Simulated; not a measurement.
# InGe2 (built on the sites of a database entry of ScSi2): phonon inputs changed

Which inputs matter for the phonons of InGe2 (built on the sites of a database entry of ScSi2), and which break the run?

Method: DFT PBE, scalar-relativistic, plane waves, norm-conserving pseudopotentials.

Report form: the programs' logs are mostly left out.

The structure was built from a prototype and need not be the compound's stable phase.

## Step 1: The starting structure

Symmetry: P6/mmm, No. 191, hexagonal system. Conventional cell: a = 4.481 Å, b = 4.481 Å, c = 4.179 Å, α = 90.00°, β = 90.00°, γ = 120.00°. In has 12 Ge at 3.33 Å nearest. Nearest to Ge lie 3 Ge at 2.59 Å and 6 In at 3.33 Å. Farther neighbours are not listed.

## Step 2: Zone-centre response

The cell comes from relaxations at this level that are not shown. The zone centre comes first: it holds the modes that light can see, as far as symmetry allows. No field response is asked, since the mesh shows no gap.

input.yaml reads:

```yaml
crystal:
  lattice:
    - [4.4813099044, 3.7191e-06, 0.0]
    - [-2.240658173, 3.8809263599, 0.0]
    - [0.0, 0.0, 4.1789659809]
  atoms:
    - { symbol: In, position: [0.0, 0.0, 0.0] }
    - { symbol: Ge, position: [0.3333333333, 0.6666666667, 0.5] }
    - { symbol: Ge, position: [0.6666666667, 0.3333333333, 0.5] }
kpoints:
  mp_grid: { grid: [12, 12, 12] }
hamiltonian:
  xc: pbe
  pseudopotentials: { kind: nc }
scf:
  occupations: { method: methfessel_paxton, width: 0.2 }
output:
  eigenvalues: true
phonons:
  method: dfpt
```

Started as:

```sh
> dft run input.yaml --threads 8 --pin off --max-ram 14336MiB --backend cpu --events-out ev --progress --plain --runs-dir out
```

The job ended after 2.5 min (8 threads of Arm Neoverse V2, shared host; peak memory 8.1 GiB; 20 min of CPU time).

This step gave:

| Item | Value |
| --- | --- |
| volume per atom | 24.23 Å³ |
| gap on the k-mesh | 0 eV |
| sum-rule residual before enforcement | 2.03e-4 eV/Å² |
| point group | 6/mmm |
| highest optical mode at the zone centre (no LO-TO term) | 204.4 cm⁻¹ |
| lowest optical zone-centre mode | -49.64 cm⁻¹ |

Patterns of degenerate modes are one choice out of their space. Modes at Γ, with each element's share of the kinetic energy (negative means imaginary):

| mode | frequency (cm⁻¹) | symmetry | In % | Ge % |
| --- | --- | --- | --- | --- |
| 1 | -49.6 | B1g | 0 | 100 |
| 2 | 0.0 | acoustic | 44 | 56 |
| 3 | 0.0 | acoustic | 44 | 56 |
| 4 | 0.0 | acoustic | 44 | 56 |
| 5 | 50.2 | E1u | 56 | 44 |
| 6 | 50.2 | E1u | 56 | 44 |
| 7 | 94.0 | A2u | 56 | 44 |
| 8 | 204.4 | E2g | 0 | 100 |
| 9 | 204.4 | E2g | 0 | 100 |

Displacements in mode 1 (-49.6 cm⁻¹), the largest set to 1:
```
In1  0.00  0.00  0.00
Ge2  0.00  0.00  1.00
Ge3  0.00  0.00 -1.00
```

Displacements in mode 5 (50.2 cm⁻¹), the largest set to 1:
```
In1  1.00  0.00  0.00
Ge2 -0.79  0.00  0.00
Ge3 -0.79  0.00  0.00
```

Before it was imposed, the acoustic sum rule was missed by 2.0e-4 eV/Å². Small misses are needed for a sound result but don't prove that mesh and cutoff are converged. The lowest optical mode is imaginary, 49.6i cm⁻¹, so the energy falls along it.

## Step 3: Phonons on a q mesh

The mesh has a single point along some directions, so zone-edge points there are not solved. Linear response on a 1×1×2 q mesh gives force constants as far as a supercell of that size would.

Edit input.yaml of step 2 so:

```diff
@@ -20 +20,9 @@
   method: dfpt
+  qmesh: [1, 1, 2]
+  temperatures: { t_max: 1000, t_step: 50 }
+  qpath:
+    path:
+      - [[0.0, 0.0, 0.0], [0.5, 0.0, 0.0], [0.33333333, 0.33333333, 0.0], [0.0, 0.0, 0.0], [0.0, 0.0, 0.5], [0.5, 0.0, 0.5], [0.33333333, 0.33333333, 0.5], [0.0, 0.0, 0.5]]
+      - [[0.5, 0.0, 0.5], [0.5, 0.0, 0.0]]
+      - [[0.33333333, 0.33333333, 0.5], [0.33333333, 0.33333333, 0.0]]
+    npoints: 10
```

The job ended after 3.4 min (8 threads; peak memory 6.5 GiB; 27 min of CPU time).

This step gave:

* sum-rule residual before enforcement: 4.15e-4 eV/Å²
* lowest optical zone-centre mode: -49.65 cm⁻¹
* lowest mode on the q mesh (acoustic modes at Γ apart): -62.12 cm⁻¹
* highest frequency at a solved wavevector (no LO-TO term at Γ): 204.4 cm⁻¹

Frequencies (cm⁻¹) solved at each irreducible wavevector; negative means imaginary. Frequencies by wavevector, by row:

| q in reciprocal lattice units | star | mode 1 | mode 2 | mode 3 | mode 4 | mode 5 | mode 6 | mode 7 | mode 8 | mode 9 |
| --- | --- | --- | --- | --- | --- | --- | --- | --- | --- | --- |
| 0 0 0 | 1 | -49.6 | 0 | 0 | 0 | 50.2 | 50.2 | 94 | 204.4 | 204.4 |
| 0 0 -0.5 | 1 | -62.1 | 44.8 | 44.8 | 46.7 | 46.7 | 67.6 | 77.7 | 196 | 196 |

Symmetry leaves 2 wavevectors to solve. The lowest mode among them, the acoustic zeros apart, lies at q = (0, 0, -0.5) and is imaginary, 62.1i cm⁻¹, so the energy falls along it.

## Step 4: Test: SCF threshold 1e-05 eV

The change under test: SCF threshold 1e-05 eV. Left out, the threshold of a response run is 1e-10 eV or tighter, since second derivatives need a tighter ground state than energies do; the typed value is looser. Against the base run the input also has a cap on SCF iterations.

Edit input.yaml of step 3 so:

```diff
@@ -16,2 +16,4 @@
   occupations: { method: methfessel_paxton, width: 0.2 }
+  max_iter: 100
+  convergence: { dr2_threshold: 1.0e-05 }
 output:
```

Wall time 4 min (8 threads); peak memory 7.1 GiB.

Numbers from this step:

```
sum-rule residual before enforcement                  : 0.05803 eV/Å²
lowest optical zone-centre mode                       : -49.64 cm⁻¹
lowest mode on the q mesh (acoustic modes at Γ apart) : -62.1 cm⁻¹
```

Frequencies (cm⁻¹) solved at each irreducible wavevector; negative means imaginary. Frequencies by wavevector, by row:

| q in reciprocal lattice units | star | mode 1 | mode 2 | mode 3 | mode 4 | mode 5 | mode 6 | mode 7 | mode 8 | mode 9 |
| --- | --- | --- | --- | --- | --- | --- | --- | --- | --- | --- |
| 0 0 0 | 1 | -49.6 | 0 | 0 | 0 | 50.2 | 50.2 | 94 | 204.4 | 204.4 |
| 0 0 -0.5 | 1 | -62.1 | 44.8 | 44.8 | 46.7 | 46.7 | 67.6 | 77.7 | 196 | 196 |

Patterns of degenerate modes are one choice out of their space. The modes at Γ (shares of kinetic energy by element, %) (negative means imaginary):

(Unchanged from step 2.)

With SCF threshold 1e-05 eV the modes on the same q mesh, paired by rank, move by less than 0.1 cm⁻¹.

## Step 5: Test: listed wavevectors

The change under test: listed wavevectors. Wavevectors can be solved one by one, with no interpolation.

input.yaml, the sections that differ from step 4:

```yaml
scf:
  occupations: { method: methfessel_paxton, width: 0.2 }
phonons:
  method: dfpt
  qpoints: [[0.5, 0, 0], [0.5, 0.5, 0], [0.25, 0, 0]]
# crystal, kpoints, hamiltonian, output: as in step 4
```

It took 7.1 min on 8 threads; peak memory 9.9 GiB.

The run was cut off at the time limit after its SCF cycle had converged; no result of it is taken.

## Step 6: Results

```json
{"highest optical mode at the zone centre (no LO-TO term), base": "204 cm⁻¹", "lowest optical zone-centre mode, base": "-49.6 cm⁻¹", "highest optical mode at the zone centre (no LO-TO term), SCF threshold 1e-05 eV": "204 cm⁻¹", "lowest optical zone-centre mode, SCF threshold 1e-05 eV": "-49.6 cm⁻¹"}
```

In words: With SCF threshold 1e-05 eV the modes on the same q mesh, paired by rank, move by less than 0.1 cm⁻¹. With listed wavevectors the run was stopped at its time limit after 425 s, which says nothing on the setting. The base run itself has imaginary modes: it ran to its end, but the structure is not a minimum. The q mesh is too sparse to interpolate, so only the solved wavevectors are given. With no gap, or one that is small against the smearing, the frequencies hang on the k mesh and the smearing, most of all near Kohn anomalies. The phonon runs are without spin polarisation, although the cell has an odd electron count. A phonon run warned that its eigensolver left some bands unconverged in a pass. The starting cell was built on a prototype and not taken from a measurement, so the phase need not exist. These are harmonic frequencies at zero temperature: anharmonic shifts, linewidths and thermal expansion are left out.

[Logs are printed without paths, hosts, clocks, repeated set-up lines and the standing remarks that a program may print on its own settings, such as how far it seeks lower states.]

[Hosts, paths, dates, database ids (printed as entryN), source tags and the programs' standing remarks are cut or masked in the printed files.]
